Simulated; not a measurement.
**Random fluorite-type alloy of CaF2 and CdF2 (96 atoms) under strain**

Aim: relax random fluorite-type alloy of CaF2 and CdF2 (96 atoms), then change its volume to read the bulk modulus from the stress.

Method: Kohn-Sham DFT, r2SCAN, PAW (set soft_2), plane waves.

## 1. Starting point

The cell holds 96 atoms: 28 Cd, 64 F and 4 Ca. Cell: a = 10.798 Å, b = 10.798 Å, c = 10.798 Å, α = 90.0°, β = 90.0°, γ = 90.0°. It derives from CaF2 (fluorite-type) and CdF2, repeated 2×2×2. Fluorite-type CaF2, 2 x 2 x 2 conventional cells, 28 of 32 Ca sites given to Cd at random (x = 0.875), lattice by Vegard's rule (a = 5.399 Å); every coordinate displaced by a Gaussian of 0.09 Å.

Limits known from the start: The Brillouin zone is sampled at Γ only.

## 2. Single point at the start

The forces at the start show how far the geometry lies from a minimum of this functional.

The input, input.yaml:

```yaml
crystal:
  lattice:
    - [10.7982, 0.0, 0.0]
    - [0.0, 10.7982, 0.0]
    - [0.0, 0.0, 10.7982]
  atoms:
    - { symbol: Cd, position: [0.99781, 0.99575, 0.9943] }
    - { symbol: F, position: [0.12145, 0.12203, 0.12145] }
    - { symbol: F, position: [0.36885, 0.37628, 0.37203] }
    - { symbol: Cd, position: [0.99098, 0.24026, 0.23868] }
    - { symbol: F, position: [0.14031, 0.37776, 0.38033] }
    - { symbol: F, position: [0.36466, 0.12429, 0.14688] }
    - { symbol: Ca, position: [0.25046, 0.00272, 0.2439] }
    - { symbol: F, position: [0.39054, 0.12813, 0.36237] }
    - { symbol: F, position: [0.12028, 0.38628, 0.12995] }
    - { symbol: Cd, position: [0.25604, 0.24723, 0.98732] }
    - { symbol: F, position: [0.36761, 0.36017, 0.12774] }
    - { symbol: F, position: [0.11474, 0.11482, 0.37955] }
    - { symbol: Cd, position: [0.00582, 0.01064, 0.50084] }
    - { symbol: F, position: [0.13191, 0.12793, 0.62751] }
    - { symbol: F, position: [0.36174, 0.36512, 0.88164] }
    - { symbol: Cd, position: [0.00694, 0.24074, 0.76371] }
    - { symbol: F, position: [0.11568, 0.36643, 0.87479] }
    - { symbol: F, position: [0.37133, 0.11467, 0.62486] }
    - { symbol: Ca, position: [0.24949, 0.01213, 0.7558] }
    - { symbol: F, position: [0.37979, 0.11982, 0.87976] }
    - { symbol: F, position: [0.13234, 0.37534, 0.62427] }
    - { symbol: Cd, position: [0.24363, 0.25469, 0.50406] }
    - { symbol: F, position: [0.36785, 0.37836, 0.62572] }
    - { symbol: F, position: [0.12788, 0.11565, 0.88752] }
    - { symbol: Cd, position: [0.99983, 0.50108, 0.99977] }
    - { symbol: F, position: [0.13434, 0.62657, 0.12432] }
    - { symbol: F, position: [0.36593, 0.87569, 0.38028] }
    - { symbol: Ca, position: [0.00979, 0.74144, 0.26118] }
    - { symbol: F, position: [0.12275, 0.87316, 0.35756] }
    - { symbol: F, position: [0.3654, 0.61156, 0.12313] }
    - { symbol: Cd, position: [0.24465, 0.50505, 0.24591] }
    - { symbol: F, position: [0.36747, 0.62882, 0.37722] }
    - { symbol: F, position: [0.12422, 0.88943, 0.11369] }
    - { symbol: Cd, position: [0.25776, 0.75703, 0.99985] }
    - { symbol: F, position: [0.3684, 0.86649, 0.11463] }
    - { symbol: F, position: [0.1148, 0.64809, 0.36891] }
    - { symbol: Cd, position: [0.00286, 0.49248, 0.49119] }
    - { symbol: F, position: [0.13213, 0.62356, 0.61961] }
    - { symbol: F, position: [0.37563, 0.85942, 0.8802] }
    - { symbol: Cd, position: [0.99786, 0.74317, 0.75963] }
    - { symbol: F, position: [0.13085, 0.87739, 0.86082] }
    - { symbol: F, position: [0.38589, 0.63728, 0.61776] }
    - { symbol: Cd, position: [0.24977, 0.50075, 0.7419] }
    - { symbol: F, position: [0.37553, 0.63619, 0.87015] }
    - { symbol: F, position: [0.13801, 0.88344, 0.62395] }
    - { symbol: Cd, position: [0.25379, 0.75577, 0.49457] }
    - { symbol: F, position: [0.37227, 0.88191, 0.6363] }
    - { symbol: F, position: [0.11461, 0.61296, 0.87494] }
    - { symbol: Cd, position: [0.49668, 0.00664, 0.99868] }
    - { symbol: F, position: [0.62033, 0.12589, 0.1276] }
    - { symbol: F, position: [0.87138, 0.39803, 0.36864] }
    - { symbol: Cd, position: [0.49964, 0.24052, 0.25281] }
    - { symbol: F, position: [0.62086, 0.3688, 0.37545] }
    - { symbol: F, position: [0.87637, 0.12554, 0.131] }
    - { symbol: Cd, position: [0.74384, 0.99806, 0.24206] }
    - { symbol: F, position: [0.86015, 0.12213, 0.37716] }
    - { symbol: F, position: [0.63184, 0.37303, 0.12573] }
    - { symbol: Cd, position: [0.74971, 0.23645, 0.99844] }
    - { symbol: F, position: [0.87485, 0.36169, 0.1166] }
    - { symbol: F, position: [0.61228, 0.12312, 0.36808] }
    - { symbol: Cd, position: [0.49614, 0.9981, 0.50352] }
    - { symbol: F, position: [0.61593, 0.10325, 0.63746] }
    - { symbol: F, position: [0.87813, 0.36108, 0.89023] }
    - { symbol: Cd, position: [0.50779, 0.23948, 0.73405] }
    - { symbol: F, position: [0.63769, 0.36715, 0.87618] }
    - { symbol: F, position: [0.87737, 0.12511, 0.62401] }
    - { symbol: Cd, position: [0.74699, 0.99729, 0.74833] }
    - { symbol: F, position: [0.87415, 0.13206, 0.87107] }
    - { symbol: F, position: [0.61033, 0.36486, 0.6306] }
    - { symbol: Cd, position: [0.74846, 0.2603, 0.48437] }
    - { symbol: F, position: [0.88723, 0.35917, 0.62495] }
    - { symbol: F, position: [0.62557, 0.12222, 0.8655] }
    - { symbol: Cd, position: [0.50326, 0.5006, 0.992] }
    - { symbol: F, position: [0.62597, 0.60865, 0.14398] }
    - { symbol: F, position: [0.86584, 0.86127, 0.37676] }
    - { symbol: Cd, position: [0.50159, 0.74964, 0.24232] }
    - { symbol: F, position: [0.64174, 0.88368, 0.38463] }
    - { symbol: F, position: [0.86686, 0.6223, 0.1327] }
    [... 12 atom lines left out ...]
    - { symbol: Cd, position: [0.75951, 0.50502, 0.75307] }
    - { symbol: F, position: [0.86929, 0.62684, 0.88037] }
    - { symbol: F, position: [0.62566, 0.88566, 0.6124] }
    - { symbol: Cd, position: [0.75459, 0.7508, 0.49056] }
    - { symbol: F, position: [0.87034, 0.87527, 0.62237] }
    - { symbol: F, position: [0.62964, 0.61921, 0.87473] }
kpoints:
  mp_grid: { grid: [1, 1, 1] }
hamiltonian:
  xc: r2scan
scf:
  occupations: { method: fermi_dirac, width: 0.025 }
output:
  forces: true
```

Run with:

```sh
$ dft run input.yaml --threads 4 --pin off --max-ram 8192MiB --backend cpu --events-out ev --progress --plain --runs-dir out
```

Numbers of over 12 decimals in the logs are rounded to 6 here.

The program printed:

```text
[...]
Pseudopotentials: kind: paw
Pseudopotential: Cd, paw, valence charge 20, recommended cutoff 500 eV (meta_gga), Cd.paw
Pseudopotential: F, paw, valence charge 7, recommended cutoff 500 eV (meta_gga), F.paw
Pseudopotential: Ca, paw, valence charge 10, recommended cutoff 500 eV (meta_gga), Ca.paw
[... 6 lines on functional and potentials left out ...]
Crystal: 96 atoms, lattice volume = 1259.082 Å³
Basis set: ecut = 500 eV, 31919 PW (Γ), exchange–correlation on 320×320×320 points (64 copies of the dense FFT grid, shifted against one another)
Bands: 620, of which v1, the nominal top of the filled ones, is band 524 counted from 1 (523 counted from 0)
Symmetry: 1 space group operations
Space group: P1 (ITA 1), of the structure as read, at distance tolerance 1.1e-4 Å
k-points: 1
[... 10 lines on functional and potentials left out ...]
Initial density: superposition of atomic densities (neutral atoms: chi_scale 0, normalization atom), corrected by the library's trained network
Initial wavefunctions: pseudopotential atomic-orbital guess
[...]
SCF iter   1: F=—  HF=-290685.150294 eV  |F-HF|=—  |Δ(HF+E_count)|=         —  Δρ=1.13e-2  dr2=1.31e0  dr2_τ=2.56e0  ethr=1.77e-3  ⟨swp⟩=6.0  Hψ=2220  notcnv=0  defer=47
preconditioner: auto → Resta (q_TF=auto, 2.646 Å⁻¹)  ε∞=4.2  [insulator: Δε(μ)=3.285 eV  Ē_g=16.633 eV  σ=0.025 eV  W_gap=1.00  n_scr=388 (ndim 8)  ℏωp=29.9 eV  f_vac=0.137  D(μ)=0.00/eV (n_scr^D=0)  ε∞_Penn≈4.2]
SCF iter   2: F=—  HF=-290686.279266 eV  |F-HF|=—  |Δ(HF+E_count)|=    1.13e0  Δρ=5.17e-3  dr2=1.71e-1  dr2_τ=4.18e-2  ethr=1.25e-4  ⟨swp⟩=2.0  Hψ=1128  notcnv=0  defer=89
SCF iter   3: F=—  HF=-290686.285322 eV  |F-HF|=—  |Δ(HF+E_count)|=   6.06e-3  Δρ=2.00e-3  dr2=3.05e-2  dr2_τ=5.07e-3  ethr=1.63e-5  ⟨swp⟩=2.0  Hψ=882  notcnv=0  defer=76
automatic band count: iteration 3 solves 607 bands in place of 620: the levels show a gap, and the empty bands left out lie too high to hold charge; the band table lists the bands solved (type scf.n_extra_bands for more)
SCF iter   4: F=—  HF=-290686.284117 eV  |F-HF|=—  |Δ(HF+E_count)|=   1.21e-3  Δρ=3.17e-4  dr2=8.08e-4  dr2_τ=1.45e-4  ethr=2.91e-6  ⟨swp⟩=2.0  Hψ=875  notcnv=0  defer=76
SCF iter   5: F=—  HF=-290686.284660 eV  |F-HF|=—  |Δ(HF+E_count)|=   5.43e-4  Δρ=1.43e-4  dr2=1.96e-4  dr2_τ=2.15e-5  ethr=7.71e-8  ⟨swp⟩=2.0  Hψ=937  notcnv=0  defer=76
SCF iter   6: F=—  HF=-290686.284614 eV  |F-HF|=—  |Δ(HF+E_count)|=   4.60e-5  Δρ=4.59e-5  dr2=2.31e-5  dr2_τ=1.97e-6  ethr=1.87e-8  ⟨swp⟩=2.0  Hψ=937  notcnv=0  defer=76
SCF iter   7: F=—  HF=-290686.283469 eV  |F-HF|=—  |Δ(HF+E_count)|=   1.15e-3  Δρ=1.26e-5  dr2=2.11e-6  dr2_τ=1.92e-7  ethr=2.20e-9  ⟨swp⟩=2.0  Hψ=937  notcnv=0  defer=76
SCF iter   8: F=—  HF=-290686.283469 eV  |F-HF|=—  |Δ(HF+E_count)|=   7.40e-7  Δρ=6.22e-6  dr2=3.41e-7  dr2_τ=3.33e-8  ethr=2.01e-10  ⟨swp⟩=2.0  Hψ=946  notcnv=0  defer=76
SCF iter   9: F=-290686.283469 eV  HF=-290686.283469 eV  |F-HF|=2.56e-8  |Δ(HF+E_count)|=   1.20e-8  Δρ=2.79e-6  dr2=5.94e-8  dr2_τ=6.71e-9  ethr=9.54e-12  ⟨swp⟩=3.0  Hψ=1547  notcnv=0
SCF 1 converged in 9 iterations: F = -290686.283469 eV  dr2 = 5.94e-8
[...]
SCF converged after 9 iterations
Free energy (F): -290686.283469 eV
Harris-Foulkes:  -290686.283469 eV  (|F-HF|=2.56e-8)
Internal energy: -290686.283469 eV  (E = F + TS)
E sigma→0 (E₀):  -290686.283469 eV
Fermi energy:    7.884343 eV
--- Per-component energies (eV) ---
[...]
Σ components = -290686.283469   (vs F -290686.283469, Δ=0.00e0)
--- Forces (eV/Å), atoms counted from 1 ---
  atom   1  Cd    -0.01924062    -0.03977193     0.32859977
  atom   2  F      0.03920190     0.69394611     0.16573785
  atom   3  F      0.46730926     0.02115299     0.50218955
  atom   4  Cd     0.98213267     0.97592112     0.66416823
[...]
atom  96  F     -0.44687523     0.25584695     0.00694328
  max |Σ_I F_I| component: 1.02e-3 eV/Å
```

Elapsed: 55 s, on 4 threads of Arm Neoverse V1, shared host; peak memory 3.9 GiB.

The r.m.s. force at the start is 0.88 eV/Å.

## 3. Cell and atoms relaxed

The cell is relaxed with the atoms, since the starting lattice needn't suit this functional.

The input, input.yaml:

```yaml
crystal:
  lattice:
    - [10.7982, 0.0, 0.0]
    - [0.0, 10.7982, 0.0]
    - [0.0, 0.0, 10.7982]
  atoms:
    [... the 96 atom lines of step 2 ...]
kpoints:
  mp_grid: { grid: [1, 1, 1] }
hamiltonian:
  xc: r2scan
scf:
  occupations: { method: fermi_dirac, width: 0.025 }
output:
  forces: true
relax:
  f_tol: 0.05
  max_steps: 150
  cell: {}
```

The program printed:

```text
[...]
Crystal: 96 atoms, lattice volume = 1259.082 Å³
Basis set: ecut = 500 eV, 31919 PW (Γ), exchange–correlation on 320×320×320 points (64 copies of the dense FFT grid, shifted against one another)
Bands: 629, of which v1, the nominal top of the filled ones, is band 524 counted from 1 (523 counted from 0)
Symmetry: 1 space group operations
[...]
k-points: 1
[...]
SCF iter   1: F=—  HF=-290685.150773 eV  |F-HF|=—  |Δ(HF+E_count)|=         —  Δρ=1.13e-2  dr2=1.31e0  dr2_τ=2.55e0  ethr=1.77e-3  ⟨swp⟩=6.0  Hψ=2278  notcnv=0  defer=52
[...]
SCF iter   9: F=-290686.283469 eV  HF=-290686.283469 eV  |F-HF|=2.22e-8  |Δ(HF+E_count)|=   1.44e-8  Δρ=2.65e-6  dr2=5.42e-8  dr2_τ=6.13e-9  ethr=9.54e-12  ⟨swp⟩=3.0  Hψ=1543  notcnv=0
SCF 1 converged in 9 iterations: F = -290686.283469 eV  dr2 = 5.42e-8
[...]
relax step   1: F+E_penalty+E_count = -290686.28346947 eV  Δ(F+E_penalty+E_count) = +0.000e0 eV  max|allowed force component| = 3.088e0 eV/Å  Δτ_max = 0.0000 Å  P = +3.240 GPa  Ω = 1259.082 Å³  (9 SCF iters, dr2 threshold 1.00e-7 eV, accepted)
[...]
relax step   2: F+E_penalty+E_count = -290692.94898146 eV  Δ(F+E_penalty+E_count) = -6.666e0 eV  max|allowed force component| = 1.562e0 eV/Å  Δτ_max = 0.1968 Å  P = +1.313 GPa  Ω = 1253.939 Å³  energy of the carried Pulay correction = +5.193e-3 eV  (8 SCF iters, dr2 threshold 9.60e-6 eV, accepted)
[...]
relax step   3: F+E_penalty+E_count = -290694.67769277 eV  Δ(F+E_penalty+E_count) = -1.729e0 eV  max|allowed force component| = 3.485e-2 eV/Å  Δτ_max = 0.1756 Å  P = -0.161 GPa  Ω = 1258.868 Å³  energy of the carried Pulay correction = +2.157e-4 eV  (8 SCF iters, dr2 threshold 9.60e-6 eV, accepted)
[...]
relax step   4: F+E_penalty+E_count = -290694.68565986 eV  Δ(F+E_penalty+E_count) = -7.967e-3 eV  max|allowed force component| = 1.167e-2 eV/Å  Δτ_max = 0.0174 Å  P = -0.010 GPa  Ω = 1257.081 Å³  energy of the carried Pulay correction = +2.017e-3 eV  (7 SCF iters, dr2 threshold 1.26e-7 eV, accepted)
[...]
relax step   5: F+E_penalty+E_count = -290694.68565991 eV  Δ(F+E_penalty+E_count) = -4.604e-8 eV  max|allowed force component| = 1.159e-2 eV/Å  Δτ_max = 0.0000 Å  P = -0.006 GPa  Ω = 1257.081 Å³  stress off target by 1.57e-2 GPa  SCF on the basis re-selected at this cell (its energy is not comparable with the rows above)  (4 SCF iters)
basis re-selected at this cell: Δ(F+E_penalty+E_count) = -4.604e-8 eV, ΔP = +0.004 GPa vs the last step (what re-selecting the basis moved, of the pressure what is left beyond the Pulay correction that the steps carried, after the strain that the cell walked since its last selection, [...]
SCF converged after 4 iterations
Free energy (F): -290694.685660 eV
[...]
Internal energy: -290694.685660 eV  (E = F + TS)
E sigma→0 (E₀):  -290694.685660 eV
Fermi energy:    7.570693 eV
[...]
--- Forces (eV/Å), atoms counted from 1 ---
  atom   1  Cd     0.00041132     0.00006765    -0.00126835
  atom   2  F      0.00146421    -0.00246880     0.00203208
  atom   3  F     -0.00232000    -0.00169055    -0.00115807
  atom   4  Cd    -0.00120379     0.00101500    -0.00084946
  atom   5  F      0.00006559     0.00133523    -0.00136255
  atom   6  F     -0.00040022     0.00108245     0.00212702
  atom   7  Ca     0.00909624     0.00560500     0.00061946
  atom   8  F     -0.00014938    -0.00064507    -0.00107012
  atom   9  F      0.00121819    -0.00065184    -0.00008506
  atom  10  Cd    -0.00147511     0.00009938    -0.00196524
  atom  11  F      0.00015187     0.00016330     0.00229781
  atom  12  F      0.00159155     0.00031247    -0.00161742
  atom  13  Cd    -0.00144966    -0.00218905     0.00108407
  atom  14  F      0.00019808    -0.00125321    -0.00174237
[...]
atom  95  F      0.00102027     0.00085536    -0.00222174
  atom  96  F     -0.00012308     0.00079620     0.00035833
  max |Σ_I F_I| component: 2.48e-3 eV/Å
--- Stress (GPa, compression-positive) ---
       -0.010596       0.005357      -0.000649
        0.005357      -0.007884      -0.006846
       -0.000649      -0.006846       0.001956
  P = ⅓ Tr σ = -0.0055 GPa (-0.055 kbar)
--- Relaxed structure (4 steps of the walk, 4 accepted, 1 SCFs on fresh bases) ---
  F+E_penalty+E_count = -290694.68565991 eV   max|allowed force component| = 1.159e-2 eV/Å   (the final SCF, on the basis selected at the relaxed cell)
  cell:  # Å, volume = 1257.0812 Å³
    - [10.792866, -0.0016462, 0.000227637]
    - [-0.0016462, 10.792591, 0.00152841]
    - [0.000227637, 0.00152841, 10.791973]
  atoms:
    - { symbol: Cd, position: [0.998999, 0.999009, 0.999212] }
    - { symbol: F, position: [0.124201, 0.124384, 0.124343] }
    - { symbol: F, position: [0.374532, 0.373443, 0.374140] }
    - { symbol: Cd, position: [0.999346, 0.249003, 0.249593] }
[...]
- { symbol: F, position: [0.624682, 0.623518, 0.874605] }
```

The job ended after 4.2 min (4 threads; peak memory 3.9 GiB).

The relaxation converged after 4 steps, with a largest force component of 0.012 eV/Å.

## 4. Single point at the relaxed geometry

One more single point at the end of the walk gives the fuller output and checks the residual forces.

The input, input.yaml:

```yaml
crystal:
  lattice:
    - [10.79287, -0.00165, 0.00023]
    - [-0.00165, 10.79259, 0.00153]
    - [0.00023, 0.00153, 10.79197]
  atoms:
    - { symbol: Cd, position: [0.999, 0.99901, 0.99921] }
    - { symbol: F, position: [0.1242, 0.12438, 0.12434] }
    - { symbol: F, position: [0.37453, 0.37344, 0.37414] }
    - { symbol: Cd, position: [0.99935, 0.249, 0.24959] }
    - { symbol: F, position: [0.12463, 0.37355, 0.37455] }
    - { symbol: F, position: [0.37514, 0.12385, 0.12422] }
    [... 84 atom lines left out ...]
    - { symbol: Cd, position: [0.75006, 0.49867, 0.74991] }
    - { symbol: F, position: [0.87463, 0.62368, 0.87459] }
    - { symbol: F, position: [0.62477, 0.8738, 0.62477] }
    - { symbol: Cd, position: [0.74978, 0.749, 0.49984] }
    - { symbol: F, position: [0.87446, 0.87367, 0.62481] }
    - { symbol: F, position: [0.62468, 0.62352, 0.8746] }
kpoints:
  mp_grid: { grid: [1, 1, 1] }
hamiltonian:
  xc: r2scan
scf:
  occupations: { method: fermi_dirac, width: 0.025 }
output:
  forces: true
  stress: true
  populations: true
  dos:
    method: { smearing: { sigma: 0.08 } }
    de: 0.1
    projected: { site_lists: { Ca: [Ca], Cd: [Cd], F: [F] } }
  eigenvalues: true
  write_density: true
  write_potential: true
  volumetric_format: npy
```

The program printed:

```text
[...]
Crystal: 96 atoms, lattice volume = 1257.081 Å³
Basis set: ecut = 500 eV, 31919 PW (Γ), exchange–correlation on 320×320×320 points (64 copies of the dense FFT grid, shifted against one another)
Bands: 629, of which v1, the nominal top of the filled ones, is band 524 counted from 1 (523 counted from 0)
Symmetry: 1 space group operations
[...]
k-points: 1
[...]
SCF iter   1: F=—  HF=-290693.614453 eV  |F-HF|=—  |Δ(HF+E_count)|=         —  Δρ=1.11e-2  dr2=1.25e0  dr2_τ=2.44e0  ethr=1.77e-3  ⟨swp⟩=6.0  Hψ=2280  notcnv=0  defer=54
[...]
SCF iter   8: F=-290694.685659 eV  HF=-290694.685659 eV  |F-HF|=2.27e-9  |Δ(HF+E_count)|=   1.20e-7  Δρ=2.84e-6  dr2=9.54e-8  dr2_τ=8.30e-9  ethr=9.54e-12  ⟨swp⟩=12.0  Hψ=4727  notcnv=0
SCF 1 converged in 8 iterations: F = -290694.685659 eV  dr2 = 9.54e-8
[...]
SCF converged after 8 iterations
Free energy (F): -290694.685659 eV
[...]
Internal energy: -290694.685659 eV  (E = F + TS)
E sigma→0 (E₀):  -290694.685659 eV
Fermi energy:    7.570722 eV
[...]
--- Forces (eV/Å), atoms counted from 1 ---
  atom   1  Cd     0.00001282    -0.00009578    -0.00121022
  atom   2  F      0.00180426    -0.00241639     0.00221703
  atom   3  F     -0.00215825    -0.00160755    -0.00106380
  atom   4  Cd    -0.00143150     0.00120457    -0.00068401
  atom   5  F     -0.00005815     0.00095406    -0.00147937
  atom   6  F     -0.00071180     0.00099377     0.00205993
  atom   7  Ca     0.00906664     0.00589627     0.00037183
  atom   8  F     -0.00020245    -0.00067867    -0.00105618
  atom   9  F      0.00131047    -0.00052155    -0.00024846
  atom  10  Cd    -0.00130068     0.00001970    -0.00200660
  atom  11  F      0.00002165     0.00042885     0.00233568
  atom  12  F      0.00179601     0.00039076    -0.00181299
  atom  13  Cd    -0.00124879    -0.00240969     0.00139149
  atom  14  F      0.00046553    -0.00119222    -0.00166905
[...]
atom  95  F      0.00126920     0.00082342    -0.00231389
  atom  96  F      0.00008256     0.00068383     0.00065592
  max |Σ_I F_I| component: 2.47e-3 eV/Å
--- Stress (GPa, compression-positive) ---
       -0.010680       0.005444      -0.000633
        0.005444      -0.007919      -0.006796
       -0.000633      -0.006796       0.001957
  P = ⅓ Tr σ = -0.0055 GPa (-0.055 kbar)
--- Band table (eV) ---
[...]
--- Löwdin populations: 96 sites ---
  site symbol       q [e]
     0     Cd     18.4050
     1      F      7.7460
     2      F      7.7456
[...]
95      F      7.7333
  spilling = 0.004074 (of n_electrons = 1048.000000)
```

Wall time 79 s (4 threads); peak memory 4 GiB; 5.1 min of CPU time.

Read from the output:

| Item | Value |
| --- | --- |
| free energy | -290694.6857 eV |
| free energy per atom | -3028.0696 eV/atom |
| SCF cycles | 8 |
| pressure | -0.005548 GPa |
| r.m.s. force component | 0.00179 eV/Å |
| longest force | 0.01617 eV/Å |
| Fermi energy | 7.571 eV |
| gap (highest filled to lowest empty level) | 4.057 eV |
| spilling of the projection | 0.004074 |

(Part 1 of 2 ends here.)

[Logs are printed without paths, hosts, clocks, repeated set-up lines and the standing remarks that a program may print on its own settings, such as how far it seeks lower states.]

[Hosts, paths, dates, database ids (printed as entryN), source tags and the programs' standing remarks are cut or masked in the printed files.]
